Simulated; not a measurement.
## Angle-resolved view of ZrS2 on MoS2

Wanted: the spectral function of ZrS2 on MoS2 in each sheet's zone.

Program: an electronic-structure code. Level of theory: DFT, PBE, plane-wave PAW, default files, scalar-relativistic, in the first sound run; inputs show where later runs differ. Results are calculated unless marked as measured.

Report form: the programs' logs are mostly left out.

### Step 1. The starting structure

The cell holds 21 atoms: 14 S, 3 Zr and 4 Mo. Cell: a = 6.304 Å, b = 6.304 Å, c = 23.147 Å, α = 90.0°, β = 90.0°, γ = 120.0°. It derives from ZrS2 and MoS2. How the cell was made: stack; lower: MoS2; upper: ZrS2; cells lower: 4; cells upper: 3; strain percent: 0.26. Regions: upper, 9 atoms (6 S and 3 Zr); lower, 12 atoms (8 S and 4 Mo). Vacuum lies along c.

### Step 2. Relaxation

The cut or typed positions aren't at rest, and spectra shift with geometry, so the relaxation comes first. A dipole correction cancels the field between unlike faces. A dispersion term is on, which sets the spacing of the sheets.

input.yaml

```yaml
crystal:
  lattice:
    - [6.3036713852, 0.0, 0.0]
    - [-3.1518356926, 5.4591395567, 0.0]
    - [0.0, 0.0, 23.1467899919]
  atoms:
    - { symbol: S, position: [0.333333333, 0.333333334, 0.697582256] }
    - { symbol: S, position: [0.666666667, 0.0, 0.697582256] }
    - { symbol: S, position: [1.0, 0.666666667, 0.697582256] }
    - { symbol: Zr, position: [0.0, 0.0, 0.634600738] }
    - { symbol: Zr, position: [0.333333333, 0.666666667, 0.634600738] }
    - { symbol: Zr, position: [0.666666667, 0.333333333, 0.634600738] }
    - { symbol: S, position: [0.333333333, 1.0, 0.571619219] }
    - { symbol: S, position: [0.666666667, 0.666666666, 0.571619219] }
    - { symbol: S, position: [1.0, 0.333333333, 0.571619219] }
    - { symbol: S, position: [0.0, 0.5, 0.435531234] }
    - { symbol: S, position: [0.0, 0.0, 0.435531234] }
    - { symbol: S, position: [0.5, 0.5, 0.435531234] }
    - { symbol: S, position: [0.5, 0.0, 0.435531234] }
    - { symbol: Mo, position: [0.166666667, 0.333333333, 0.368841641] }
    - { symbol: Mo, position: [0.166666667, 0.833333333, 0.368841641] }
    - { symbol: Mo, position: [0.666666667, 0.333333333, 0.368841641] }
    - { symbol: Mo, position: [0.666666667, 0.833333333, 0.368841641] }
    - { symbol: S, position: [0.0, 0.5, 0.302417744] }
    - { symbol: S, position: [0.0, 0.0, 0.302417744] }
    - { symbol: S, position: [0.5, 0.5, 0.302417744] }
    - { symbol: S, position: [0.5, 0.0, 0.302417744] }
kpoints:
  mp_grid: { grid: [6, 6, 1] }
scf:
  occupations: { method: fermi_dirac, width: 0.02 }
  n_extra_bands: 16
hamiltonian:
  xc: pbe
  pseudopotentials: { kind: paw }
  dispersion: d3bj
output:
  forces: true
  write_potential: true
  volumetric_format: []
efield:
  axis: 3
  dipole_correction: true
relax:
  f_tol: 0.03
  max_steps: 45
```

Command:

```console
dft run input.yaml --threads 4 --pin off --max-ram 14336MiB --backend cpu --events-out ev --progress --plain --runs-dir out
```

It took 1.8 min on 4 threads of Arm Neoverse V1, shared host; peak memory 2 GiB; 6.8 min of CPU time.

Relaxation path:

| step | energy less that of the first step (eV) | largest force component (eV/Å) |
| --- | --- | --- |
| 1 | 0.0000 | 0.5905 |
| 2 | -0.0484 | 0.2134 |
| 3 | -0.0565 | 0.0331 |
| 4 | -0.0565 | 0.0323 |
| 5 | -0.0577 | 0.0054 |

The run keeps the 3 symmetry operations that it works with, so distortions that break them were not tested.

The atoms that moved most (Å):

```csv
atom,dx,dy,dz,length
S21,0.004,0.000,-0.036,0.037
S20,-0.002,-0.003,-0.036,0.037
S18,-0.002,0.004,-0.036,0.037
S19,0.000,0.000,-0.036,0.036
Zr4,0.000,0.000,0.031,0.031
S11,0.000,0.000,0.023,0.023
S13,0.010,-0.001,0.015,0.018
S12,-0.005,-0.008,0.015,0.018
```

Numbers from this step:

```yaml
free_energy: -45035.9820 eV
fermi_energy: 2.169 eV
symmetry_operations: 3
gap_on_the_k_mesh: 0.6206 eV
ionisation_potential_upper_face: 5.958 eV
upper_vacuum_level_less_the_lowest_empty_level_kohn_sham_affinity: 5.337 eV
ionisation_potential_lower_face: 5.856 eV
```

The relaxation ends 2.7 meV an atom lower, with a largest force component of 0.0054 eV/Å.

### Step 3. Unfolding onto the small cell

The supercell folds the bands of 3 small cells together. Projecting each state on the small cell's wave vectors undoes that and gives the initial-state part of what angle-resolved photoemission maps, without matrix elements.

input.yaml

```yaml
crystal:
  lattice:
    - [6.3036713852, 0.0, 0.0]
    - [-3.1518356926, 5.4591395567, 0.0]
    - [0.0, 0.0, 23.1467899919]
  atoms:
    - { symbol: S, position: [0.3348281007, 0.3345091104, 0.698206254] }
    - { symbol: S, position: [0.6654908896, 0.0003189903, 0.698206254] }
    - { symbol: S, position: [0.9996810097, 0.6651718993, 0.698206254] }
    - { symbol: Zr, position: [0.0, 0.0, 0.6359590583] }
    - { symbol: Zr, position: [0.3333333333, 0.6666666667, 0.6347579937] }
    - { symbol: Zr, position: [0.6666666667, 0.3333333333, 0.6342972492] }
    - { symbol: S, position: [0.3315093399, 0.9996486259, 0.5720086825] }
    - { symbol: S, position: [0.668139286, 0.6684906601, 0.5720086825] }
    - { symbol: S, position: [1.0003513741, 0.331860714, 0.5720086825] }
    - { symbol: S, position: [9.62799e-05, 0.5016032836, 0.4361739386] }
    - { symbol: S, position: [0.0, 0.0, 0.4365086293] }
    - { symbol: S, position: [0.4983967164, 0.4984929963, 0.4361739386] }
    - { symbol: S, position: [0.5015070037, -9.62799e-05, 0.4361739386] }
    - { symbol: Mo, position: [0.1657985861, 0.3331739861, 0.3686215233] }
    - { symbol: Mo, position: [0.1673754, 0.8342014139, 0.3686215233] }
    - { symbol: Mo, position: [0.6666666667, 0.3333333333, 0.3685989944] }
    - { symbol: Mo, position: [0.6668260139, 0.8326246, 0.3686215233] }
    - { symbol: S, position: [4.13334e-05, 0.5006818956, 0.3008502492] }
    - { symbol: S, position: [0.0, 0.0, 0.3008652472] }
    - { symbol: S, position: [0.4993181044, 0.4993594379, 0.3008502492] }
    - { symbol: S, position: [0.5006405621, -4.13334e-05, 0.3008502492] }
kpoints:
  mp_grid: { grid: [6, 6, 1] }
scf:
  occupations: { method: fermi_dirac, width: 0.02 }
  n_extra_bands: 23
hamiltonian:
  xc: pbe
  pseudopotentials: { kind: paw }
output:
  forces: true
  write_potential: true
  volumetric_format: []
  dos:
    projected:
      site_lists:
        upper: [0, 1, 2, 3, 4, 5, 6, 7, 8]
        lower: [9, 10, 11, 12, 13, 14, 15, 16, 17, 18, 19, 20]
    de: 0.05
    e_range: [-30, 12]
    method: { smearing: { sigma: 0.12, scheme: gaussian } }
  eigenstates:
    kpoints:
      - [0.0, 0.0, 0.0]
      - [-0.0625, 0.0, 0.0]
      - [-0.125, 0.0, 0.0]
      - [-0.1875, 0.0, 0.0]
      - [-0.25, 0.0, 0.0]
      - [-0.3125, 0.0, 0.0]
      # [... 29 more points ...]
      - [0.0, -0.125, 0.0]
      - [0.0, -0.0625, 0.0]
    e_range: [-6.0, 4.0]
    unfold:
      supercell_matrix: [[2, 1, 0], [-1, 1, 0], [0, 0, 1]]
      layers: { axis: 3, edges: [0.008433, 0.504262, 0.990623] }
efield:
  axis: 3
  dipole_correction: true
```

The job ended after 4 min (4 threads; peak memory 3.6 GiB; 16 min of CPU time).

This step gave:

```yaml
free_energy: -45028.9541 eV
gap_on_the_k_mesh: 0.6205 eV
zero_of_energy: valence-band maximum
share_of_occupied_states_in_no_projected_shell: 0.0086 of the occupied states in the window
ionisation_potential_lower_face: 5.857 eV
```

A(k,E), total over k along the path and E. Zero: valence-band maximum.

Ten even steps from '_' (0.22 eV⁻¹) to '@' (6.44 eV⁻¹), each cell a mean:
```
......::--::....::--..______..::--......::::--------::......
++++++====++++++--::..::::::..::::========++**********++++++
@@%%##++====----======------======++******++==--====**%%%%@@
++++++****++++==========----====++++==--::--==============++
::::----========--::..........::::::------::::........::::::
________......::::--====----==::....________________::..____
______________________..::::......::::....______..::________
______________________________________....::::::..__________
____________________..........______________________________
______....____....::::::----::::::....____..______....______
::::::::::::--==----++######**++==----::::::::::::::..::::::
::::..::::------==**########**++++++++++==----::::::::::::::
----====------==++++++--::::==**==--====++++******==--==----
++++++**====++====++--::::::::--++==--------======++++++++++
****++++****++====::::::::::::::----::::::::::::::==++++****
====++****====++++==--::--::----==++++++++++++++********====
::--==----==****++**%%@@@@@@@@##**##**++==++++++++==------::
++==----==**##**++==--::::::--====++************++==----==++
====++++++++========--::::::--======++**++++======------====
::::::::::....__....::------::........::----....::--==--::::
::::::::..........__________________....::::------::::::::::
......::--======--..____________::--::::::----------........
```
Columns: k along the path (Å⁻¹) from 0 to 2.72; rows upwards: E (eV) from -5.40 to 3.66.

A(k,E), top over k along the path and E. Zero: valence-band maximum.

Ten even steps from '0' (0.06 eV⁻¹) to '9' (3.50 eV⁻¹), each cell a mean:
```
000122100000000000001233321000
234433331000000002345666677532
763211123310001234554211123577
334432211244444344210000000123
334456665422222431000000000243
000112335687677531000000013200
000000000013432223432111231000
000000000000000000113333200000
000000000001110000000000000000
000000001112531110000000000000
000000122257677432210000000000
000023323674335665442222100000
112332134531112423467766643211
554222444200110131111233454455
876567542111111123111221236678
346885323322222246777777888743
235334554468887533554456532342
975456765421112455543322344469
565554334432112344442110111355
111110000123332100013311123311
000000000000000000000233331000
000000000000000000000000000000
```
Columns: k along the path (Å⁻¹) from 0 to 2.72; rows upwards: E (eV) from -5.40 to 3.66.

A(k,E), bottom over k along the path and E. Zero: valence-band maximum.

Ten even steps from '0' (0.13 eV⁻¹) to '9' (3.72 eV⁻¹), each cell a mean:
```
112342124521112452111212343211
665445664333333335422356544566
889876544565556544577655567888
556677766533233455444567777655
001112211000000013455432211110
000000000000000000011000000000
000000000000000000000000000000
000000000000000000000000000000
000000000011111000000000000000
111111112222222332111111111111
443334444445655444433344333344
332222234458996334555433333333
555334454364236653222344443455
446765433643333555444444445544
333454325433233333332211233333
443223476432223343222222233344
112323555789999888654444444211
001134554333333334667888642100
223455433332223334677777654322
332221111122322112222211233233
444322221110001111233222223444
222367765200000135543456653222
```
Columns: k along the path (Å⁻¹) from 0 to 2.72; rows upwards: E (eV) from -5.40 to 3.66.

Peaks of A(k,E) at the labelled points: for each region the eleven nearest the zero at most, each over 6 % of that point's highest, and the highest may be left out; weight and spread sum the levels within three half widths or 0.3 eV, so near peaks share levels. Peaks of the spectral function, the first 40 of 76 rows:

```
point  weight on  E (eV)  A (1/eV)  weight near the peak  rms spread of levels (eV)
    K      total   -3.72     5.724                 2.971                       0.07
    K      total   -2.56     4.598                 3.396                      0.168
    K      total   -2.28     4.682                 4.333                      0.251
    K      total   -1.84     4.067                 3.289                      0.248
    K      total   -1.54      2.99                  2.29                       0.18
    K      total    -0.7       2.8                 1.513                      0.125
    K      total   -0.02     0.636                 0.198                      0.158
    K      total    2.02     3.141                 2.228                      0.144
    K      total     2.3     4.008                 4.098                      0.279
    K      total    2.74     7.496                 5.012                      0.178
    K        top   -3.72     5.284                 2.911                       0.07
    K        top    -2.3     3.541                  2.71                      0.202
    K        top       2     2.309                 0.996                      0.008
    K        top    2.68     3.778                 1.974                      0.069
    K     bottom   -4.96     3.051                 1.387                      0.003
    K     bottom   -4.24     2.203                  0.96                      0.016
    K     bottom   -3.22     0.862                 0.293                      0.093
    K     bottom   -2.64     2.474                 1.279                      0.136
    K     bottom   -1.82      2.43                 2.044                      0.231
    K     bottom   -1.52     2.548                 1.839                      0.183
    K     bottom    -0.7     2.639                  1.48                      0.126
    K     bottom   -0.02     0.567                 0.195                      0.153
    K     bottom     2.3     3.045                   1.5                      0.147
    K     bottom     2.8     4.294                 2.648                      0.119
    Γ      total   -4.96     0.698                 0.196                      0.003
    Γ      total   -4.26     4.125                 1.907                      0.032
    Γ      total   -3.18     7.931                  4.47                      0.078
    Γ      total   -2.12     2.457                 1.381                      0.193
    Γ      total   -0.98     6.419                   3.9                      0.149
    Γ      total   -0.48     5.345                 2.748                      0.109
    Γ      total   -0.02     2.166                 2.604                        0.2
    Γ      total    1.22     4.454                 1.996                          0
    Γ      total     2.2     3.228                 1.763                      0.154
    Γ      total     2.8      3.31                 1.756                      0.101
    Γ        top    -4.3     2.059                 0.936                       0.01
    Γ        top   -3.08       4.3                 1.997                       0.01
    Γ        top   -2.14     0.833                 0.316                       0.06
    Γ        top   -1.14     1.566                 0.701                      0.136
    Γ        top   -0.46     4.278                 1.994                      0.042
    Γ        top    1.22     4.324                 1.996                          0
```

The DOS has structure finer than the step of the table below, so its rows give means over 2 eV, whole bins alone (the curve runs from -29.3 to 3.38 eV). Peaks (eV: height): total -27.3: 61.7, -12.1: 27.0, -3.9: 26.9, 2.9: 26.5; S 3p -3.9: 17.1, -3.2: 16.6, -2.6: 16.0, -1.5: 18.6; S 3s -12.1: 21.3; Mo 4d -5.1: 5.58, -3.2: 6.62, -0.8: 8.18, 2.3: 12.2; Zr 4d -3.6: 3.86, -2.9: 5.58, 1.2: 5.59, 3.2: 10.9.

* holds the states left over by the projection beside any projected weight of its own, shared among the starred shells. Table of DOS by E, zero at the valence-band maximum; means over each step; 7 of 10 lines; values in states/eV/cell:

```
E (eV)   total    S 3p    S 3s   Mo 4d   Zr 4d    Zr 5s   Mo 5s
   -28    8.97   0.124  0.0427       0  0.0117   0.0126  4.8e-6
   -26  0.0333  3.1e-4       0       0  2.1e-5   1.3e-5       0
   -24       0       0       0       0       0        0       0
   -22       0       0       0       0       0        0       0
   -20       0       0       0       0       0        0       0
   -18       0       0       0       0       0        0       0
   -16       0       0       0       0       0        0       0
   -14    1.57  0.0546    1.01  0.0315  4.3e-4   0.0134   0.443
   -12    12.4   0.216    10.1   0.814   0.548    0.423   0.176
   -10       0       0       0       0       0        0       0
    -8       0       0       0       0       0        0       0
    -6    4.91    3.00   0.106    1.54  0.0114  0.00191   0.167
    -4    16.5    10.7   0.572    2.79    1.69    0.298   0.180
    -2    19.4    14.0   0.381    2.75    1.76   0.0691  0.0350
     0    5.86    2.61  0.0811    2.45   0.548   0.0139  0.0355
     2    15.4    4.24   0.197    5.57    4.78   0.0459   0.103
```

Sums over each group's atoms; a table of it gives point samples, which can step over narrow peaks. The DOS of the group by E, zero at the valence-band maximum; 7 of 9 lines; values in states/eV:

```csv
E (eV),lower: S 3p,upper: S 3p,lower: Mo 4d,lower: S 3s,upper: S 3s,upper: Zr 4d,upper: Zr 5s
-28,0,0,0,0,0,0,0
-27,0,0.0532,0,0,0.00603,0.00398,0.00266
-26,0,0,0,0,0,0,0
-25,0,0,0,0,0,0,0
-24,0,0,0,0,0,0,0
-23,0,0,0,0,0,0,0
-22,0,0,0,0,0,0,0
-21,0,0,0,0,0,0,0
-20,0,0,0,0,0,0,0
-19,0,0,0,0,0,0,0
-18,0,0,0,0,0,0,0
-17,0,0,0,0,0,0,0
-16,0,0,0,0,0,0,0
-15,0,0,0,0,0,0,0
-14,0.0462,0.00103,0.0133,1.12,0.00372,1.7e-4,0.00198
-13,0.181,0.0115,0.203,3.87,0.497,0.00424,0.281
-12,0.156,0.0977,1.75,8.26,11.1,1.81,0.593
-11,0,0,0,0,0,0,0
-10,0,0,0,0,0,0,0
-9,0,0,0,0,0,0,0
-8,0,0,0,0,0,0,0
-7,0,0,0,0,0,0,0
-6,1.03,0.00734,0.343,0.0562,3.9e-4,0.00159,2.4e-4
-5,6.80,0.230,3.37,0.225,0.00260,0.0752,0.0282
-4,9.18,5.51,3.91,1.07,0.257,1.94,0.451
-3,5.52,8.30,3.42,0.124,0.162,3.92,0.185
-2,7.46,5.39,3.57,0.312,0.135,0.886,0.0794
-1,5.44,4.87,4.09,0.153,0.0521,0.389,0.0198
0,0.602,0.153,1.27,0.0339,0.00307,0.0176,0.00167
1,0.0248,0.878,0.0451,0.00697,0.0620,3.09,0.0667
2,3.84,0.888,7.27,0.102,0.0249,3.16,0.0286
3,4.82,1.42,7.38,0.411,0.0349,9.13,0.179
```

Simulated valence spectra by photon energy, shown to 13 eV, since a deeper line would dwarf them at some energies; the 100 % can be that line's tail at the edge; this run's widths, added to any smearing of the DOS itself: Gaussian 0.15 eV, Lorentzian 0.2 eV plus 0.05 an eV of depth. The intensity by binding energy, zero at the valence-band maximum; values in % of the maximum within 13 eV:

| binding energy (eV) | 21.2 eV | 40.8 eV | 1486.7 eV | 5950 eV | 9251.7 eV |
| --- | --- | --- | --- | --- | --- |
| -1 | 1.82 | 1.95 | 1.51 | 0.625 | 0.503 |
| 0 | 12.7 | 14.7 | 10.6 | 3.23 | 2.22 |
| 1 | 54.6 | 46.5 | 37.6 | 10.9 | 7.59 |
| 2 | 65.4 | 54.8 | 42.6 | 13.3 | 9.74 |
| 3 | 94.7 | 94.4 | 54.3 | 16.0 | 11.5 |
| 4 | 68.7 | 65.1 | 47.3 | 19.3 | 16.3 |
| 5 | 31.2 | 29.3 | 24.8 | 8.86 | 6.93 |
| 6 | 9.52 | 9.17 | 8.64 | 3.80 | 3.24 |
| 7 | 2.05 | 2.73 | 2.68 | 1.70 | 1.56 |
| 8 | 1.03 | 2.14 | 2.45 | 1.96 | 1.88 |
| 9 | 0.648 | 2.48 | 3.29 | 2.98 | 2.92 |
| 10 | 0.450 | 4.21 | 6.22 | 5.99 | 5.93 |
| 11 | - | 14.2 | 21.7 | 21.3 | 21.2 |
| 12 | - | 60.9 | 99.2 | 98.7 | 98.5 |

Maxima picked by a test of local sharpness, so broad peaks and shoulders can be missing; peaks within 0.45 eV of a curve's cut are left out. Valence peaks, by row:

| photon energy (eV) | binding energy (eV) | height (% of the maximum within 13 eV) | main shell | its share (%) |
| --- | --- | --- | --- | --- |
| 21.2 | 5.146 | 32.9 | S 3p | 47.12 |
| 21.2 | 2.846 | 100 | S 3p | 45.97 |
| 21.2 | 1.596 | 69.35 | S 3p | 67.85 |
| 21.2 | 0.8965 | 56.39 | S 3p | 50.79 |
| 40.8 | 27.3 | 199.4 | Zr 4p | 99.7 |
| 40.8 | 11.95 | 61.55 | S 3s | 67.66 |
| 40.8 | 5.196 | 31.25 | Mo 4d | 75.82 |
| 40.8 | 2.846 | 100 | Zr 4d | 59.86 |
| 40.8 | 0.7965 | 53.93 | Mo 4d | 74.73 |
| 1487 | 27.3 | 145.1 | Zr 4p | 99.52 |
| 1487 | 12.05 | 100 | S 3s | 90.87 |
| 1487 | 5.196 | 27.18 | Mo 4d | 53.16 |
| 1487 | 2.846 | 55.45 | S 3p | 40.1 |
| 1487 | 1.796 | 44.18 | S 3p | 49.95 |
| 1487 | 0.8465 | 41.56 | Mo 4d | 57.25 |
| 5950 | 27.3 | 124.8 | Zr 4p | 99.58 |
| 5950 | 12.1 | 100 | S 3s | 95.51 |
| 5950 | 5.196 | 9.56 | Mo 4d | 37.7 |
| 5950 | 3.896 | 19.96 | S 3s | 39.46 |
| 5950 | 1.796 | 13.82 | S 3p | 34.78 |
| 5950 | 0.8465 | 12.02 | Mo 4d | 49.38 |
| 9252 | 27.3 | 106.3 | Zr 4p | 99.51 |
| 9252 | 12.1 | 100 | S 3s | 95.72 |
| 9252 | 5.196 | 7.403 | S 3s | 32.4 |
| 9252 | 3.896 | 16.83 | S 3s | 47.24 |
| 9252 | 1.796 | 10.13 | S 3s | 39.61 |
| 9252 | 0.8465 | 8.188 | Mo 4d | 40.88 |

From the valence-band maximum. Planar mean, electrostatic potential against z:

| z (Å) | planar mean, electrostatic potential (eV) |
| --- | --- |
| 0.0 | 5.91 |
| 0.5 | 5.89 |
| 1.0 | 5.86 |
| 1.5 | 5.86 |
| 2.0 | 5.86 |
| 2.5 | 5.86 |
| 3.0 | 5.86 |
| 3.5 | 5.86 |
| 4.0 | 5.85 |
| 4.5 | 5.83 |
| 5.0 | 5.75 |
| 5.5 | 5.34 |
| 6.0 | 3.29 |
| 6.5 | -4.29 |
| 7.0 | -7.92 |
| 7.5 | -6.67 |
| 8.0 | -11.2 |
| 8.5 | -18.6 |
| 9.0 | -12.6 |
| 9.5 | -6.53 |
| 10.0 | -8.02 |
| 10.5 | -5.14 |
| 11.0 | 2.74 |
| 11.5 | 5.04 |
| 12.0 | 4.93 |
| 12.5 | 1.81 |
| 13.0 | -4.02 |
| 13.5 | -5.97 |
| 14.0 | -6.83 |
| 14.5 | -12.9 |
| 15.0 | -11.8 |
| 15.5 | -6.13 |
| 16.0 | -5.66 |
| 16.5 | -3.18 |
| 17.0 | 3.01 |
| 17.5 | 5.38 |
| 18.0 | 5.84 |
| 18.5 | 5.93 |
| 19.0 | 5.95 |
| 19.5 | 5.96 |
| 20.0 | 5.96 |
| 20.5 | 5.96 |
| 21.0 | 5.96 |
| 21.5 | 5.96 |
| 22.0 | 5.96 |
| 22.5 | 5.94 |
| 23.0 | 5.91 |

(Continued in part 2 of 3.)

[Logs are printed without paths, hosts, clocks, repeated set-up lines and the standing remarks that a program may print on its own settings, such as how far it seeks lower states.]

[Hosts, paths, dates, database ids (printed as entryN), source tags and the programs' standing remarks are cut or masked in the printed files.]

[Maps of the electrostatic potential energy from the program leave out the sawtooth potential of an applied field or a dipole correction, so their vacuum need not be flat; work functions include it.]
